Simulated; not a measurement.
# Zr(0001) / 1 layer Hf(0001) / Zr(0001): conductance against the length of the lead

A convergence study of Zr(0001) / 1 layer Hf(0001) / Zr(0001) over the length of the lead.

Method: plane-wave DFT, PBE, PAW files; ballistic transport by layer matching (Landauer), zero bias.

Most raw output is cut from this account.

## Step 1: The structure

The cell holds 10 atoms: 9 Zr and 1 Hf. Its edges and angles: a = 3.232 Å, b = 3.232 Å, c = 25.635 Å, α = 90.0°, β = 90.0°, γ = 120.0°. It derives from Zr and Hf. Regions: lead, 9 atoms (9 Zr); films, 1 atom (1 Hf). The structure is stacked along c, and the current runs across the ab planes.

## Step 2: Rung 3

This rung of a ladder sets the length of the lead to 9 layers. Energies from -0.27 to 0.27 eV in steps of 0.036 eV cover the slope of the Fermi function at 300 K, so the program can form a conductance.

Contents of input.yaml:

```yaml
crystal:
  lattice:
    - [3.232, 0.0, 0.0]
    - [-1.616, 2.798994105, 0.0]
    - [0.0, 0.0, 25.6354602325]
  atoms:
    - { symbol: Zr, position: [0.3333333333, 0.6666666667, 0.0501941447] }
    - { symbol: Zr, position: [0.6666666667, 0.3333333333, 0.1505824341] }
    - { symbol: Zr, position: [0.3333333333, 0.6666666667, 0.2509707234] }
    - { symbol: Zr, position: [0.6666666667, 0.3333333333, 0.3513590128] }
    - { symbol: Hf, position: [0.3333333333, 0.6666666667, 0.4498058553] }
    - { symbol: Zr, position: [0.6666666667, 0.3333333333, 0.5482526978] }
    - { symbol: Zr, position: [0.3333333333, 0.6666666667, 0.6486409872] }
    - { symbol: Zr, position: [0.6666666667, 0.3333333333, 0.7490292766] }
    - { symbol: Zr, position: [0.3333333333, 0.6666666667, 0.8494175659] }
    - { symbol: Zr, position: [0.6666666667, 0.3333333333, 0.9498058553] }
kpoints:
  mp_grid: { grid: [11, 11, 2] }
hamiltonian:
  xc: pbe
scf:
  occupations: { method: fermi_dirac, width: 0.1 }
output:
  transmission:
    leads: [[0, 2]]
    kmesh: [18, 18]
    e_range: [-0.27, 0.27]
    de: 0.036
```

On the command line:

```bash
$ dft run input.yaml --threads 4 --pin off --max-ram 8192MiB --backend cpu --events-out ev --progress --plain --runs-dir out
```

Elapsed: 67 s, on 4 threads of Arm Neoverse V2, shared host; peak memory 0.91 GiB.

This step gave:

```yaml
free_energy: -53376.0450 eV
energy_at_zero_smearing: -53375.8753 eV
fermi_energy: 14.55 eV
cell_area: 9.046 Å²
step_of_the_lead_s_potential: 3.8 meV
ballistic_conductance_of_the_lead: 6.02e14 S/m²
estimated_errors_of_the_lead_s_conductance: 0.7, 18.5, 12.3 % (band edges, k-mesh, distance from neutral)
lead_conductance_per_cell: 0.7031 G₀
conductance_of_the_junction: 5.52e14 S/m²
junction_conductance_per_cell: 0.6449 G₀
estimated_errors_of_the_junction_s_conductance: 0.2, 2.1, 16.7, 3, 12 % (energy step, band edges, k-mesh, leads' steps, distance from neutral)
area_resistance_that_the_stack_adds_contact_term_taken_off_spin_by_spin: 0.1490 fΩ m²
```

Per spin. The transmission, zone mean by energy, zero at the Fermi level:

| energy (eV) | transmission, zone mean |
| --- | --- |
| -0.270 | 0.363 |
| -0.234 | 0.331 |
| -0.198 | 0.463 |
| -0.162 | 0.476 |
| -0.126 | 0.473 |
| -0.090 | 0.482 |
| -0.054 | 0.563 |
| -0.018 | 0.583 |
| 0.018 | 0.693 |
| 0.054 | 0.736 |
| 0.090 | 0.778 |
| 0.126 | 0.901 |
| 0.162 | 0.903 |
| 0.198 | 0.957 |
| 0.234 | 0.874 |
| 0.270 | 0.980 |

Per spin. The open channels, zone mean, lead by energy, zero at the Fermi level:

| energy (eV) | open channels, zone mean, lead |
| --- | --- |
| -0.270 | 0.417 |
| -0.234 | 0.343 |
| -0.198 | 0.491 |
| -0.162 | 0.519 |
| -0.126 | 0.5 |
| -0.090 | 0.5 |
| -0.054 | 0.611 |
| -0.018 | 0.630 |
| 0.018 | 0.753 |
| 0.054 | 0.796 |
| 0.090 | 0.833 |
| 0.126 | 0.981 |
| 0.162 | 1 |
| 0.198 | 1.11 |
| 0.234 | 1.06 |
| 0.270 | 1.17 |

Transmission over k1 and k2. At -0.0180 eV from the Fermi level (the log's summary may quote the solved energy on the other side of it).

Values, 12 rows by 16 columns, each cell a mean:
```
0.00 0.00 0.00 0.00 0.39 0.23 0.00 0.00 0.00 0.00 0.65 1.94 1.88 1.84 1.92 0.79
0.00 0.00 0.00 0.00 0.00 0.00 0.00 0.00 0.00 0.00 0.22 1.22 1.79 0.92 1.49 1.92
1.75 0.27 0.00 0.00 0.00 0.00 0.00 0.00 0.00 0.00 0.00 0.73 1.80 1.81 1.76 1.91
0.61 0.27 0.00 0.00 0.00 0.84 1.30 1.31 1.12 0.00 0.00 0.16 0.51 0.65 1.66 1.94
0.00 0.00 0.00 0.00 0.00 1.31 1.96 1.93 1.93 1.67 0.44 0.00 0.00 0.00 0.00 0.00
0.00 0.00 0.00 0.00 0.00 1.28 1.95 1.88 0.76 1.91 1.73 0.70 0.00 0.00 0.00 0.00
0.00 0.00 0.00 0.00 0.00 0.00 1.02 1.89 1.90 1.91 1.96 1.09 0.00 0.00 0.00 0.00
0.14 1.29 0.86 0.00 0.00 0.00 0.00 0.58 1.92 1.96 1.95 1.07 0.00 0.00 0.00 0.00
1.93 1.92 1.85 1.88 1.60 0.45 0.00 0.00 0.00 0.00 0.00 0.00 0.00 0.00 0.00 0.63
0.79 1.87 1.29 1.08 1.85 0.65 0.00 0.00 0.00 0.00 0.00 0.00 0.00 0.00 0.00 0.00
0.14 1.44 1.88 1.75 1.86 1.94 0.43 0.00 0.00 0.00 0.00 0.16 0.16 0.00 0.00 0.00
0.00 0.14 0.65 1.22 1.93 1.08 0.14 0.00 0.00 0.00 0.00 0.73 1.44 0.43 0.00 0.00
```
Columns: k1 (b1) from -0.5 to 0.444; rows upwards: k2 (b2) from -0.5 to 0.444.

The lead's potential steps by 3.8 meV from period to period, small in itself. The program estimates the junction's conductance to 17 % from the k-mesh, 12 % from the leads' distance from neutral and 3 % from their steps.

By hand: 1/G − 1/G_lead = 1/0.5524 − 1/0.6022 = 0.150 fΩ m² with G in 10¹⁵ S/m².

## Step 3: Rung 4

This rung of a ladder sets the length of the lead to 13 layers.

System of this step: Zr(0001) / 1 layer Hf(0001) / Zr(0001). The cell holds 14 atoms: 13 Zr and 1 Hf. Its edges and angles: a = 3.232 Å, b = 3.232 Å, c = 35.929 Å, α = 90.0°, β = 90.0°, γ = 120.0°. It derives from Zr and Hf. Regions: lead, 13 atoms (13 Zr); films, 1 atom (1 Hf). The structure is stacked along c, and the current runs across the ab planes.

Contents of input.yaml:

```yaml
crystal:
  lattice:
    - [3.232, 0.0, 0.0]
    - [-1.616, 2.798994105, 0.0]
    - [0.0, 0.0, 35.9294602325]
  atoms:
    - { symbol: Zr, position: [0.3333333333, 0.6666666667, 0.0358132294] }
    - { symbol: Zr, position: [0.6666666667, 0.3333333333, 0.1074396881] }
    - { symbol: Zr, position: [0.3333333333, 0.6666666667, 0.1790661468] }
    - { symbol: Zr, position: [0.6666666667, 0.3333333333, 0.2506926055] }
    - { symbol: Zr, position: [0.3333333333, 0.6666666667, 0.3223190642] }
    - { symbol: Zr, position: [0.6666666667, 0.3333333333, 0.3939455229] }
    - { symbol: Hf, position: [0.3333333333, 0.6666666667, 0.4641867706] }
    - { symbol: Zr, position: [0.6666666667, 0.3333333333, 0.5344280184] }
    - { symbol: Zr, position: [0.3333333333, 0.6666666667, 0.6060544771] }
    - { symbol: Zr, position: [0.6666666667, 0.3333333333, 0.6776809358] }
    - { symbol: Zr, position: [0.3333333333, 0.6666666667, 0.7493073945] }
    - { symbol: Zr, position: [0.6666666667, 0.3333333333, 0.8209338532] }
    - { symbol: Zr, position: [0.3333333333, 0.6666666667, 0.8925603119] }
    - { symbol: Zr, position: [0.6666666667, 0.3333333333, 0.9641867706] }
kpoints:
  mp_grid: { grid: [11, 11, 1] }
hamiltonian:
  xc: pbe
scf:
  occupations: { method: fermi_dirac, width: 0.1 }
output:
  transmission:
    leads: [[0, 2]]
    kmesh: [18, 18]
    e_range: [-0.27, 0.27]
    de: 0.036
```

The job ended after 73 s (4 threads; peak memory 1.2 GiB; 3.4 min of CPU time).

This step gave:

```yaml
free_energy: -70111.4527 eV
energy_at_zero_smearing: -70111.2126 eV
fermi_energy: 14.38 eV
step_of_the_lead_s_potential: 0.1 meV
ballistic_conductance_of_the_lead: 6.00e14 S/m²
estimated_errors_of_the_lead_s_conductance: 0, 18.7, 12.8 % (band edges, k-mesh, distance from neutral)
lead_conductance_per_cell: 0.7010 G₀
conductance_of_the_junction: 5.51e14 S/m²
junction_conductance_per_cell: 0.6430 G₀
estimated_errors_of_the_junction_s_conductance: 0.5, 1.6, 17.2, 0.1, 12.6 % (energy step, band edges, k-mesh, leads' steps, distance from neutral)
area_resistance_that_the_stack_adds_contact_term_taken_off_spin_by_spin: 0.1505 fΩ m²
```

The conductance of the junction is 5.5e14 S/m², 0.29 % under the 5.5e14 S/m² of the last finished run, within the error estimates, leads' steps apart, of 17 and 17 %.

## Step 4: Rung 5

This rung of a ladder sets the length of the lead to 17 layers.

System of this step: Zr(0001) / 1 layer Hf(0001) / Zr(0001). The cell holds 18 atoms: 17 Zr and 1 Hf. Its edges and angles: a = 3.232 Å, b = 3.232 Å, c = 46.223 Å, α = 90.0°, β = 90.0°, γ = 120.0°. It derives from Zr and Hf. Regions: lead, 17 atoms (17 Zr); films, 1 atom (1 Hf). The structure is stacked along c, and the current runs across the ab planes.

Contents of input.yaml:

```yaml
crystal:
  lattice:
    - [3.232, 0.0, 0.0]
    - [-1.616, 2.798994105, 0.0]
    - [0.0, 0.0, 46.2234602325]
  atoms:
    - { symbol: Zr, position: [0.3333333333, 0.6666666667, 0.0278375957] }
    - { symbol: Zr, position: [0.6666666667, 0.3333333333, 0.0835127872] }
    - { symbol: Zr, position: [0.3333333333, 0.6666666667, 0.1391879787] }
    - { symbol: Zr, position: [0.6666666667, 0.3333333333, 0.1948631702] }
    - { symbol: Zr, position: [0.3333333333, 0.6666666667, 0.2505383617] }
    - { symbol: Zr, position: [0.6666666667, 0.3333333333, 0.3062135532] }
    - { symbol: Zr, position: [0.3333333333, 0.6666666667, 0.3618887447] }
    - { symbol: Zr, position: [0.6666666667, 0.3333333333, 0.4175639362] }
    - { symbol: Hf, position: [0.3333333333, 0.6666666667, 0.4721624043] }
    - { symbol: Zr, position: [0.6666666667, 0.3333333333, 0.5267608723] }
    - { symbol: Zr, position: [0.3333333333, 0.6666666667, 0.5824360638] }
    - { symbol: Zr, position: [0.6666666667, 0.3333333333, 0.6381112553] }
    - { symbol: Zr, position: [0.3333333333, 0.6666666667, 0.6937864468] }
    - { symbol: Zr, position: [0.6666666667, 0.3333333333, 0.7494616383] }
    - { symbol: Zr, position: [0.3333333333, 0.6666666667, 0.8051368298] }
    - { symbol: Zr, position: [0.6666666667, 0.3333333333, 0.8608120213] }
    - { symbol: Zr, position: [0.3333333333, 0.6666666667, 0.9164872128] }
    - { symbol: Zr, position: [0.6666666667, 0.3333333333, 0.9721624043] }
kpoints:
  mp_grid: { grid: [11, 11, 1] }
hamiltonian:
  xc: pbe
scf:
  occupations: { method: fermi_dirac, width: 0.1 }
output:
  transmission:
    leads: [[0, 2]]
    kmesh: [18, 18]
    e_range: [-0.27, 0.27]
    de: 0.036
```

It took 96 s on 4 threads; peak memory 1.7 GiB; 4.6 min of CPU time.

This step gave:

| Quantity | Value |
| --- | --- |
| free energy | -86846.8597 eV |
| energy at zero smearing | -86846.5483 eV |
| Fermi energy | 14.29 eV |
| ballistic conductance of the lead | 6.05e14 S/m² |
| estimated errors of the lead's conductance | 0.5, 18.6, 12 % (band edges, k-mesh, distance from neutral) |
| lead conductance per cell | 0.7062 G₀ |
| conductance of the junction | 5.53e14 S/m² |
| junction conductance per cell | 0.6452 G₀ |
| estimated errors of the junction's conductance | 0.2, 2.6, 16.7, 0.1, 12.1 % (energy step, band edges, k-mesh, leads' steps, distance from neutral) |
| area resistance that the stack adds (contact term taken off, spin by spin) | 0.1479 fΩ m² |

Per spin. The transmission, zone mean by energy, zero at the Fermi level:

| energy (eV) | transmission, zone mean |
| --- | --- |
| -0.270 | 0.362 |
| -0.234 | 0.331 |
| -0.198 | 0.463 |
| -0.162 | 0.479 |
| -0.126 | 0.473 |
| -0.090 | 0.482 |
| -0.054 | 0.562 |
| -0.018 | 0.583 |
| 0.018 | 0.693 |
| 0.054 | 0.737 |
| 0.090 | 0.778 |
| 0.126 | 0.902 |
| 0.162 | 0.904 |
| 0.198 | 0.957 |
| 0.234 | 0.875 |
| 0.270 | 0.980 |

The conductance of the junction is 5.5e14 S/m², 0.34 % over the 5.5e14 S/m² of the last finished run, within the error estimates, leads' steps apart, of 17 and 17 %.

## Step 5: Cost and result by level

Times are for 4 threads of Arm Neoverse V2, shared host. Results by setting:

| no. | rung (layers) | conductance of the junction (S/m²) | area resistance that the stack adds (contact term taken off, spin by spin) (fΩ m²) | time | memory (GiB) |
| --- | --- | --- | --- | --- | --- |
| 1 | 9 | 5.52e14 | 0.1490 | 67 s | 0.91 |
| 2 | 13 | 5.51e14 | 0.1505 | 73 s | 1.2 |
| 3 | 17 | 5.53e14 | 0.1479 | 96 s | 1.7 |

The runs together. Transmission, zone mean against energy, zero at the Fermi level:

| energy (eV) | 9 | 13 | 17 |
| --- | --- | --- | --- |
| -0.270 | 0.363 | 0.364 | 0.362 |
| -0.234 | 0.331 | 0.332 | 0.331 |
| -0.198 | 0.463 | 0.460 | 0.463 |
| -0.162 | 0.476 | 0.498 | 0.479 |
| -0.126 | 0.473 | 0.471 | 0.473 |
| -0.090 | 0.482 | 0.482 | 0.482 |
| -0.054 | 0.563 | 0.559 | 0.562 |
| -0.018 | 0.583 | 0.571 | 0.583 |
| 0.018 | 0.693 | 0.692 | 0.693 |
| 0.054 | 0.736 | 0.733 | 0.737 |
| 0.090 | 0.778 | 0.778 | 0.778 |
| 0.126 | 0.901 | 0.902 | 0.902 |
| 0.162 | 0.903 | 0.902 | 0.904 |
| 0.198 | 0.957 | 0.965 | 0.957 |
| 0.234 | 0.874 | 0.868 | 0.875 |
| 0.270 | 0.980 | 1.00 | 0.980 |

## Step 6: Outcome

```yaml
conductance_length_of_the_lead_9: 0.5524×10¹⁵ S/m²
conductance_length_of_the_lead_13: 0.5508×10¹⁵ S/m²
conductance_length_of_the_lead_17: 0.5526×10¹⁵ S/m²
```

Over the ladder the conductance spans 0.34 %. Distance from the last rung (17, 96 s): 9: 0.051 % in 67 s; 13: 0.34 % in 73 s. From 9 on, every rung lies within 2 % of the last, at 70 % of its time. The area resistance, a difference of two terms and so more sensitive, spans 0.148 to 0.151 fΩ m² over the rungs at advised settings. The last rung is a reference, not a proven limit, and errors from the settings that all rungs share don't show in this ladder. Spin-orbit coupling is left out, which matters for Hf. The program's error estimate for the conductance, leads' steps apart, is near 17 %. Hf(0001) is stretched by 1.1 % in plane to fit Zr(0001).

[Logs are printed without paths, hosts, clocks, repeated set-up lines and the standing remarks that a program may print on its own settings, such as how far it seeks lower states.]

[Hosts, paths, dates, database ids (printed as entryN), source tags and the programs' standing remarks are cut or masked in the printed files.]
